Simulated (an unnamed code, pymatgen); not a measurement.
# RbSc2P2, a series: strain component xx

Space group I4/mmm (no. 139), a = 4.6122 Å, c = 13.9650 Å.

```
site  atom    x    y       z
  2a    Rb    0    0       0
  4d    Sc  1/2    0     1/4
  4e     P  1/2  1/2  0.1651
```

A made-up structure: cell and coordinates come from a PBE relaxation of a made-up starting structure.

Calculated pattern (pymatgen): kinematic powder X-ray diffraction, neutral independent atoms without anomalous dispersion, Lorentz-polarisation factor of an unpolarised beam without monochromator, isotropic B of 0.74 Å² (Rb), 0.84 Å² (Sc) and 1.26 Å² (P).

Radiation: X-rays of λ = 0.2014 Å; lines of intensity 0.5 or more. The frame has x along a, y in the ab plane and z along c*. The series: strain component xx, fractional coordinates held.

Lines within 0.002° are merged and each list is scaled to its strongest, cut at its first lines and, in the strained lists, at 1. Unstrained pattern:

| 2θ (°) | d (Å) | I | hkl |
| --- | --- | --- | --- |
| 1.653 | 6.9825 | 11.5 | 002 |
| 2.635 | 4.3795 | 25.7 | 101 |
| 3.306 | 3.4912 | 27.3 | 004 |
| 3.523 | 3.2763 | 100.0 | 103 |
| 3.539 | 3.2613 | 7.6 | 110 |
| 3.906 | 2.9549 | 74.5 | 112 |
| 4.831 | 2.3891 | 6.9 | 105 |
| 4.843 | 2.3832 | 2.2 | 114 |
| 4.959 | 2.3275 | 1.5 | 006 |
| 5.005 | 2.3061 | 48.0 | 200 |
| 5.272 | 2.1898 | 1.3 | 202 |
| 5.657 | 2.0405 | 8.0 | 211 |
| 6.000 | 1.9242 | 21.0 | 204 |
| 6.094 | 1.8945 | 52.3 | 116 |
| 6.122 | 1.8858 | 40.3 | 213 |
| 6.305 | 1.8310 | 2.7 | 107 |
| 6.614 | 1.7456 | 4.2 | 008 |
| 6.959 | 1.6592 | 4.9 | 215 |
| 7.048 | 1.6382 | 2.1 | 206 |
| 7.081 | 1.6307 | 16.1 | 220 |
| 7.557 | 1.5282 | 1.7 | 301 |
| 7.816 | 1.4774 | 8.9 | 224 |

Strain -0.003: cell a = 4.5984 Å, b = 4.6122 Å, c = 13.9650 Å, α = 90.00°, β = 90.00°, γ = 90.00°; space group Immm.

```tsv
2θ (°)	I	hkl
1.653	15.5	002
2.635	17.3	011
2.642	17.2	101
3.306	36.7	004
3.523	67.3	013
3.528	67.1	103
3.544	10.2	110
3.911	100.0	112
4.831	4.6	015
4.835	4.6	105
4.847	3.0	114
4.959	2.0	006
5.005	32.3	020
5.021	32.0	200
5.661	5.4	121
5.671	5.4	211
6.000	14.1	024
6.012	14.0	204
6.097	70.3	116
6.125	27.1	123
6.134	27.0	213
6.305	1.8	017
6.308	1.8	107
6.614	5.7	008
6.962	3.3	125
6.970	3.3	215
```

Strain -0.015: cell a = 4.5430 Å, b = 4.6122 Å, c = 13.9650 Å, α = 90.00°, β = 90.00°, γ = 90.00°; space group Immm.

```
2θ (°)      I  hkl
 1.653   15.7  002
 2.635   17.6  011
 2.671   17.0  101
 3.306   37.2  004
 3.523   68.2  013
 3.550   66.9  103
 3.566   10.2  110
 3.930  100.0  112
 4.831    4.7  015
 4.851    4.6  105
 4.863    3.0  114
 4.959    2.0  006
 5.005   32.7  020
 5.082   31.3  200
 5.674    5.4  121
 5.725    5.3  211
 6.000   14.3  024
 6.063   13.8  204
 6.110   70.8  116
 6.138   27.3  123
 6.185   26.6  213
 6.305    1.8  017
 6.320    1.8  107
 6.614    5.7  008
 6.973    3.3  125
 7.014    3.3  215
```

At strain -0.015, 103 at 3.523° splits into 3.523° (013) and 3.550° (103); 112 at 3.906° moves to 3.930°; 116 at 6.094° moves to 6.110°; 200 at 5.005° splits into 5.005° (020) and 5.082° (200). The symmetry falls from I4/mmm to Immm. A line shifts by Δ(2θ) = −2 tan θ Δd/d, more at high angle for equal Δd/d.

**Question.** Another member of the series gives these lines. What strain (same component and sign)?

```
2θ (°)      I
 1.653   15.6
 2.635   17.4
 2.654   17.1
 3.306   36.9
 3.523   67.7
 3.537   67.0
 3.553   10.2
 3.919  100.0
 4.831    4.6
 4.842    4.6
 4.854    3.0
 4.959    2.0
 5.005   32.5
 5.046   31.7
 5.666    5.4
 5.693    5.3
 6.000   14.2
 6.033   14.0
```

The line 200 stands at 5.021° for -0.003 and 5.082° for -0.015. Here it is at 5.046°, which interpolates to -0.0079. Strain -0.008; cell a = 4.5753 Å, b = 4.6122 Å, c = 13.9650 Å, α = 90.00°, β = 90.00°, γ = 90.00°.

Measured cost of this study's runs, whether or not they are used above (RbSc2P2), all on 4 threads of Arm Neoverse V1, shared host:

| program | run | level | atoms | k-mesh | cutoff | runs | wall time |
| --- | --- | --- | --- | --- | --- | --- | --- |
| pymatgen | X-ray powder pattern | – | – | – | – | 4 | 1.4 s each |
| unnamed code | cell relaxation | PBE | 5 | 9×9×9 | 420 eV | 1 | 35 s |

[Logs are printed without paths, hosts, clocks, repeated set-up lines and the standing remarks that a program may print on its own settings, such as how far it seeks lower states.]

[A formula made up here can match a known compound.]
